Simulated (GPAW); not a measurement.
## In chain with an Ag atom on top of one atom: current against bias, fitted and tested on a withheld row

System: In chain with an Ag atom on top of one atom, 11 In and 1 Ag in the cell. Cell as run: a = 9.000, b = 9.000, c = 32.450 Å, angles 90.0, 90.0, 90.0°, 12 atoms. From the study “An In chain with an Ag atom on top of one atom: transmission at several levels”.

Method: GPAW LCAO, PAW setups; Landauer transmission from Green's functions with principal layers (ASE), zero bias; GPAW LCAO, PAW setups; Landauer transmission from Green's functions with principal layers (ASE), zero bias (GPAW 26.7.0). Settings shared by all rows: DZP basis, PBE, grid spacing 0.2 Å, smearing width 0.1 eV, energies (-2, 2, 0.05) eV, broadening 0.0001 eV, 1×1×3 SCF mesh, 13 k-points along the leads, period 8.85 Å, temperature 500 K. The geometry was built from estimated bond lengths and not relaxed, so the numbers describe this model structure. Spin-orbit coupling is left out, which matters for the heavy atoms here. The currents use the zero-bias T(E) throughout, which holds only while the bias is small against the distance to the nearest feature.

Current through one cell, from the zero-bias transmission. not self-consistent under bias; the bias window is split evenly.

Computed values, one withheld:

```
bias (V)  current (μA)
     0.1          17.0
     0.2          33.6
     0.5          77.7
       1         141.8
     1.5             ?
       2         262.3
```

**Question.** Choose a law, fit it, and give the withheld current (bias = 1.5 V).

**Law.** With a transmission fixed at zero bias and a window split evenly, the current is odd in the bias: the first term is the conductance and the next ones follow the change of the transmission across the window. In symbols, I = c1 V + c3 V³ + c5 V⁵, with current in μA.

**Fit.** Least squares on 5 rows gives c1 = 163.284, c3 = -26.12 and c5 = 4.5218.

```
bias (V)  computed     fit  computed − fit
     0.1      17.0   16.30            0.70
     0.2      33.6   32.45            1.15
     0.5      77.7   78.52           -0.82
       1     141.8  141.69            0.11
       2     262.3  262.31           -0.01
```

In this fit the linear term is a conductance of 2.11 G₀ (G₀ = 77.48 μS).

**Prediction.** At bias = 1.5 V the law predicts 191.11 μA. The computed value is 205.0 μA, 13.89 above the prediction (7.3 % of it). The row lies between fitted rows, so this is an interpolation. The miss is 20 times the rms residual of the fit, 0.71.

So the prediction fails: the law follows the fitted rows but not this one.

Run time: 62 s on 1 thread of Arm Neoverse V1, shared host (GPAW, transmission, PBE, LCAO, In11Ag, 12 atoms, k-mesh 1×1×3, basis dzp, transverse mesh 1×1).

[Logs are printed without paths, hosts, clocks, repeated set-up lines and the standing remarks that a program may print on its own settings, such as how far it seeks lower states.]

[Hosts, paths, dates, database ids (printed as entryN), source tags and the programs' standing remarks are cut or masked in the printed files.]
